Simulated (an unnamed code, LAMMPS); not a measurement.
# Molecular dynamics of amorphous polythiophene with methane (capped chains of 7 units) at 300 K (258 atoms), part 2 of 2

Aim: follow amorphous polythiophene with methane (capped chains of 7 units) at 300 K (258 atoms) for a short time with forces from DFT, then look at structure and electrons in the last frame.

unnamed code; Kohn-Sham DFT, revPBE+D4, PAW (set soft_2), plane waves.

The cell: 126 C, 28 S and 104 H. The network of contacts between molecules at the start is that of the classical potential that made the cell. The density was typed from a rule of thumb and may lie off the real one at this temperature. Only the Γ point is sampled, in a cell whose shortest periodic width is 15 Å.

So far. Step 4 (Dynamics at 300 K): Over the second half of 28 fs the temperature averages 318 K with swings of 10 K r.m.s. The conserved energy stays within 0.034 meV/atom, peak to peak. From first frame to last H has the largest mean square displacement, 0.091 Å² at the end; the farthest move is 0.73 Å. The run spans 0.03 ps, too short for its means to be equilibrium values.

### Step 6. Single point at the last frame

The last frame is solved once more, with the analyses that the dynamics left out.

input.yaml

```yaml
crystal:
  lattice:
    - [14.9994, 0.0, 0.0]
    - [0.0, 14.9994, 0.0]
    - [0.0, 0.0, 14.9994]
  atoms:
    - { symbol: C, position: [0.69404, 0.13055, 0.91431] }
    - { symbol: C, position: [0.69605, 0.03608, 0.87633] }
    - { symbol: C, position: [0.65927, 0.99604, 0.80247] }
    - { symbol: C, position: [0.67984, 0.90173, 0.78473] }
    - { symbol: C, position: [0.7208, 0.86606, 0.8562] }
    - { symbol: S, position: [0.75981, 0.94813, 0.93468] }
    - { symbol: C, position: [0.74999, 0.77422, 0.8703] }
    - { symbol: C, position: [0.74745, 0.7022, 0.80838] }
    - { symbol: C, position: [0.79909, 0.62727, 0.84062] }
    - { symbol: C, position: [0.82625, 0.6359, 0.92937] }
    - { symbol: S, position: [0.80227, 0.7443, 0.97113] }
    - { symbol: C, position: [0.88204, 0.57752, 0.97979] }
    - { symbol: C, position: [0.90245, 0.49022, 0.95608] }
    - { symbol: C, position: [0.97715, 0.45544, 0.00516] }
    - { symbol: C, position: [0.01102, 0.51647, 0.06692] }
    - { symbol: S, position: [0.95493, 0.61909, 0.0651] }
    - { symbol: C, position: [0.08797, 0.50614, 0.11825] }
    - { symbol: C, position: [0.13937, 0.43226, 0.13411] }
    - { symbol: C, position: [0.22359, 0.44905, 0.18] }
    - { symbol: C, position: [0.23364, 0.53555, 0.20207] }
    - { symbol: S, position: [0.14864, 0.60587, 0.14914] }
    - { symbol: C, position: [0.31002, 0.58513, 0.23682] }
    - { symbol: C, position: [0.38219, 0.561, 0.29022] }
    - { symbol: C, position: [0.43341, 0.63627, 0.31786] }
    - { symbol: C, position: [0.39288, 0.71949, 0.2925] }
    - { symbol: S, position: [0.29332, 0.70659, 0.22902] }
    - { symbol: C, position: [0.41946, 0.80621, 0.31857] }
    - { symbol: C, position: [0.36945, 0.88535, 0.32837] }
    - { symbol: C, position: [0.41665, 0.96288, 0.35643] }
    - { symbol: C, position: [0.50492, 0.94215, 0.36606] }
    - { symbol: S, position: [0.53235, 0.82969, 0.33001] }
    - { symbol: C, position: [0.57526, 0.00595, 0.38848] }
    [... 220 atom lines left out ...]
    - { symbol: H, position: [0.6237, 0.527, 0.80569] }
    - { symbol: C, position: [0.47274, 0.24528, 0.58681] }
    - { symbol: H, position: [0.49381, 0.25839, 0.51617] }
    - { symbol: H, position: [0.40403, 0.22226, 0.58941] }
    - { symbol: H, position: [0.47999, 0.29876, 0.63717] }
    - { symbol: H, position: [0.5088, 0.18483, 0.60755] }
kpoints:
  mp_grid: { grid: [1, 1, 1] }
hamiltonian:
  xc: revpbe
  dispersion: d4
scf:
  occupations: { method: fixed }
output:
  forces: true
  stress: true
  populations: true
  dos:
    method: { smearing: { sigma: 0.15 } }
    de: 0.1
    projected: { site_lists: { C: [C], H: [H], S: [S] } }
  eigenvalues: true
  write_density: true
  write_potential: true
  volumetric_format: npy
  elf: true
```

Command:

```
$ dft run input.yaml --threads 4 --pin off --max-ram 8192MiB --backend cpu --events-out ev --progress --plain --runs-dir out
```

The job ended after 2.1 min (4 threads of Arm Neoverse V2, shared host; peak memory 5.1 GiB; 8.4 min of CPU time).

The program notes that the exchange-correlation potential is rough where the density is thin.

The run gave:

```yaml
free_energy: -58759.4565 eV
free_energy_per_atom: -227.7498 eV/atom
scf_cycles: 11
pressure: -1.377 GPa
r_m_s_force_component: 0.8892 eV/Å
longest_force: 4.048 eV/Å
fermi_energy: 1.814 eV
spacing_of_highest_filled_and_lowest_empty_level: 1.121 eV
spilling_of_the_projection: 0.01268
```

Neighbours are counted within 1.85 Å (C-C), 1.34 Å (C-H), 2.21 Å (C-S), the cutoffs taken from the dynamics.

Length of the force by element and coordination:

```
element  coordination  atoms  mean length of the force (eV/Å)  spread   least  most
      C           all    126                             1.66   0.738   0.366  4.05
      C             3    112                             1.65   0.726   0.366  4.05
      C             4     14                             1.74   0.825   0.513  3.81
      H           all    104                            0.935   0.498  0.0987  2.61
      S           all     28                             1.50   0.731   0.255  3.33
```

Löwdin charges by element and coordination (they lack the spilled electrons, 0.038 e an atom on average):

```
element  coordination  atoms  mean charge (e)  spread   least     most
      C           all    126           -0.162   0.136  -0.654  -0.0486
      C             3    112           -0.117  0.0356  -0.172  -0.0486
      C             4     14           -0.522  0.0943  -0.654   -0.421
      H           all    104            0.198  0.0122   0.152    0.224
      S           all     28            0.345  0.0456   0.262    0.430
```

Density of states as counts of states in windows of 1 eV (from the Fermi level), total and the larger projections:

```
from (eV)  to (eV)  total   C p   S p   H s   C s   S s
      -18      -17   30.5   6.5   1.3   1.0  16.0   5.3
      -17      -16    0.4   0.1   0.0   0.0   0.2   0.1
      -16      -15   22.7   5.2   1.4   1.3  14.3   0.2
      -15      -14   55.6  16.4   0.7   4.0  22.1  11.8
      -14      -13   36.2   8.7   0.4   5.1  13.9   7.5
      -13      -12   25.2   7.1   0.4   4.6  11.8   1.0
      -12      -11   10.5   5.7   0.1   0.6   2.9   1.1
      -11      -10   32.6  16.9   1.6   3.4   8.5   1.7
      -10       -9   40.0  20.9   3.9   5.4   6.2   3.0
       -9       -8   44.0  23.7   5.0   6.4   5.0   3.1
       -8       -7   26.5  16.5   2.7   3.7   2.6   0.5
       -7       -6   79.0  52.8   6.8  14.5   2.1   1.4
       -6       -5  115.0  79.8  11.8  18.7   1.5   1.7
       -5       -4  104.2  56.4  31.5  12.1   0.9   2.4
       -4       -3   26.9  15.1   9.1   1.2   0.3   1.0
       -3       -2   51.6  29.6  21.1   0.3   0.2   0.1
       -2       -1   33.6  20.7  12.2   0.3   0.1   0.0
       -1        0   15.4  14.2   0.8   0.2   0.1   0.0
        0        1    1.9   1.6   0.2   0.0   0.0   0.0
        1        2   19.3  13.4   4.3   0.3   0.4   0.0
        2        3   33.5  19.1   8.0   1.1   2.0   0.1
        3        4   56.8  25.9  11.7   4.7   4.7   0.6
        4        5   78.2  30.5   9.1   9.8   6.3   1.8
```

With fixed occupations the program's Fermi level is the highest filled level; weight inside the gap is the broadening of levels at its edges.

Between -19 and -18 eV lie 25 more states.

The levels nearest the highest filled one (over half full), pooled over k-points and spins:

```
level less the highest filled one (eV)  occupation
                                -0.523           2
                                -0.475           2
                                -0.203           2
                                -0.111           2
                               -0.0905           2
                                     0           2
                                  1.12           0
                                  1.13           0
                                  1.27           0
                                  1.36           0
                                  1.53           0
                                  1.60           0
```

ELF in the ac plane at fractional y = 0.131, with atoms of C and H and S within 0.2 Å of it. It is the smooth field of the valence electrons, not physical close to the nuclei.

Ten even steps from '0' (0.00 × 1e-1) to '9' (9.98 × 1e-1), each cell a mean:
```
0001124675466446874000000699996899930000000
3455554575356422320000100168852799840000112
4665564356654200000026873003665554200023433
2355653112210022200049997101355420001456664
2124541000000478620015774000011000015776356
4101210011100146531000000000000000003565677
3000000134420023431000000000000001332111345
0000000256554333210001110000000027998400000
0023444575257531000025775100000016898520000
1346787468775210000026763000000000122100000
3554577566531000000001100001221000000000000
3553123432100000000023211245554200147774000
0210000000244310000589864675576423479998300
0000000133344310000699975883387567557875100
0000002467642100000035556665687677445530000
0000125664565200000000011111245422477741000
0001466786675200000012344320001000245530000
0001465258751002321126888885100000000000000
0001357765300036752026524998510000001100000
5653445652000147764235657998500000136651002
9996566531001456556545667775100353235641016
7887654200000244555543222210001676322210004
1233320001110001111111000001100122111210000
0000000245554235641000000278862233100110000
```
Columns run along a (15.0 Å), rows up along c (15.0 Å). Atoms in or near the plane, at fractional coordinates: C at (0.69, 0.91), C at (0.64, 0.44), C at (0.81, 0.40), H at (0.64, 0.97), H at (0.76, 0.95), S at (0.54, 0.21), C at (0.22, 0.33), C at (0.16, 0.26), C at (0.23, 0.64), C at (0.23, 0.94).

Valence density in the ac plane at fractional y = 0.131, with atoms of C and H and S within 0.2 Å of it. It is the smooth field of the valence electrons, not physical close to the nuclei.

Values in e/Å³, 13 rows by 16 columns, each cell a mean:
```
0.1 0.2 0.4 1.3 0.9 0.2 0.1 0.0 0.0 0.1 1.0 1.2 0.7 0.0 0.0 0.0
0.6 1.1 0.5 0.4 0.2 0.0 0.0 0.0 0.1 0.1 0.4 0.9 0.2 0.0 0.1 0.3
0.4 0.4 0.1 0.0 0.0 0.1 0.1 0.0 0.1 0.0 0.0 0.0 0.0 0.1 0.8 1.4
0.1 0.0 0.1 0.2 0.2 0.1 0.1 0.0 0.0 0.0 0.0 0.0 0.0 0.1 0.2 0.3
0.0 0.2 0.5 1.3 0.8 0.1 0.0 0.0 0.0 0.0 0.0 0.0 0.0 0.1 0.0 0.0
0.1 0.5 1.4 0.8 0.2 0.0 0.0 0.0 0.0 0.0 0.0 0.0 0.0 0.0 0.0 0.0
0.0 0.1 0.1 0.1 0.1 0.0 0.0 0.1 0.3 0.4 0.7 0.3 0.1 0.3 0.1 0.0
0.0 0.0 0.1 0.4 0.2 0.0 0.0 0.1 0.5 0.9 1.3 1.0 1.0 1.3 0.2 0.0
0.0 0.1 0.5 1.5 0.6 0.0 0.0 0.0 0.1 0.1 0.1 0.2 0.3 0.5 0.1 0.0
0.0 0.2 1.4 1.0 0.1 0.1 0.1 0.2 0.6 0.6 0.1 0.0 0.0 0.0 0.0 0.0
0.2 0.5 0.6 0.2 0.0 0.5 1.1 0.5 0.8 0.7 0.1 0.0 0.0 0.0 0.0 0.0
0.8 0.7 0.2 0.0 0.0 0.3 0.6 0.3 0.2 0.1 0.0 0.0 0.1 0.1 0.0 0.0
0.0 0.1 0.0 0.1 0.1 0.1 0.1 0.0 0.0 0.0 0.1 0.1 0.1 0.0 0.0 0.0
```
Columns run along a (15.0 Å), rows up along c (15.0 Å). Atoms in or near the plane, at fractional coordinates: C at (0.69, 0.91), C at (0.64, 0.44), C at (0.81, 0.40), H at (0.64, 0.97), H at (0.76, 0.95), S at (0.54, 0.21), C at (0.22, 0.33), C at (0.16, 0.26), C at (0.23, 0.64), C at (0.23, 0.94).

Mean Löwdin charges: C -0.16, H +0.20, S +0.35 e (they miss 1.3 % of the electrons, so they add up to more than the cell's charge). The largest share in the top eV of filled states is C p (94 % of the projected weight), and in the lowest eV of empty states C p (72 % of the projected weight).

Local excerpt of 8 atoms (numbers count through the whole input) about C193, which bears the longest force; x, y, z are measured from there.

```
atom      x      y      z  distance (Å)  bonds  Löwdin charge (e)     Fx     Fy  Fz (eV/Å)
C193   0.00   0.00   0.00          0.00      3              -0.08   3.39  -1.97       1.02
C194  -1.15   0.61  -0.26          1.33      3              -0.16  -1.22   1.64      -0.66
C191   1.25   0.44   0.68          1.49      3              -0.08  -2.51   0.64      -0.61
S197   0.02  -1.63  -0.71          1.78      2               0.34  -1.16   0.84      -0.17
H220  -1.21   1.67  -0.13          2.07      1               0.21  -0.40   0.88       0.57
C195  -2.10  -0.08  -1.05          2.35      3              -0.15   2.11   0.07       1.48
C196  -1.61  -1.31  -1.37          2.49      3              -0.06   0.87  -1.06      -0.32
C190   2.33  -0.26   1.13          2.60      3              -0.17   1.19   1.31       0.23
```

The column of bonds counts only the pairs C-C within 1.85 Å, C-H within 1.34 Å, C-S within 2.21 Å; other neighbours, such as metal atoms beside each other in a compound, aren't counted, and periodic images can show an atom twice.

### Step 7. What came out

```
mean temperature, second half                                : 317.7 K
temperature swing, second half                               : 10.01 K
slope of the conserved energy against time, by least squares : 0.0187 meV/atom/ps
free energy per atom                                         : -227.7498 eV/atom
pressure                                                     : -1.377 GPa
r.m.s. force component                                       : 0.8892 eV/Å
gap (highest filled to lowest empty level)             : 1.121 eV
wall time of the 3 DFT runs                                  : 38 min
```

**Reading.** Over the second half of 28 fs the temperature averages 318 K with swings of 10 K r.m.s. The conserved energy stays within 0.034 meV/atom, peak to peak. The run spans 0.03 ps, too short for its means to be equilibrium values. Counting bonds as in the table, 89 % of C atoms have 3, all H atoms have 1 and all S atoms have 2 bonded neighbours. The highest filled and lowest empty levels differ by 1.12 eV (at Γ alone); a semilocal functional tends to put such gaps too low. It is the spacing of short capped chains, not of the long polymer. In a disordered cell it changes from sample to sample, and tail or defect levels can set it.

What to keep in mind: The network of contacts between molecules at the start is that of the classical potential that made the cell; DFT moved the atoms only locally, and no bond changed. The pressure of a single frame lacks the kinetic term, about 0.34 GPa here.

[Logs are printed without paths, hosts, clocks, repeated set-up lines and the standing remarks that a program may print on its own settings, such as how far it seeks lower states.]

[Hosts, paths, dates, database ids (printed as entryN), source tags and the programs' standing remarks are cut or masked in the printed files.]
